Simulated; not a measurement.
Rows from a G0W0 calculation on InS (GaSe type monolayer) (G0W0 on PBE, plane waves, PAW; PAW set soft_1; 6×6×1 mesh, 350 empty bands, screening to 50 eV, PAW set soft_1 files), in eV. Spin-orbit coupling is left out.

```
row      Σx     Σc     Vxc     Z
  A  -10.52  -3.06  -14.50  0.77
  B   -7.47  -3.59  -11.84  0.78
  C   -9.88  -2.86  -13.52  0.78
  D  -15.97   1.65  -13.76  0.75
  E   -7.93  -3.45  -12.15  0.79
  F  -16.17   1.63  -13.99  0.75
```

Which rows are filled states and which are empty ones, and how can one tell?

Filled: D and F. Empty: A, B, C and E. The sign of Σc tells: for a filled state bare exchange, which holds its interaction with itself, lies below Vxc (Σx − Vxc is -2.2 eV or lower here) and screening gives part back as a positive Σc. For an empty state Σx lies above Vxc (+3.6 eV or more) and the Coulomb hole leaves Σc negative.

Cost of the run (G0W0, PBE, InS, 4 atoms, k-mesh 6×6×1, cutoff 420 eV, 350 empty bands, screening cutoff 50 eV, contour deformation): 97 s of wall time on 8 threads of Arm Neoverse V2, shared host.

[Paths, hosts, dates, memory and timing lines, banners, echoed tables and standing remarks are left out of the program output.]

[Logs are printed without paths, hosts, clocks, repeated set-up lines and the standing remarks that a program may print on its own settings, such as how far it seeks lower states.]

[Runs of the session that timed out or met a known fault of the program may be left out.]

[Cells called generated may have been cut or substituted from an entry of the Crystallography Open Database or the Materials Project.]

[Hosts, paths, dates, database ids (printed as entryN), source tags and the programs' standing remarks are cut or masked in the printed files.]
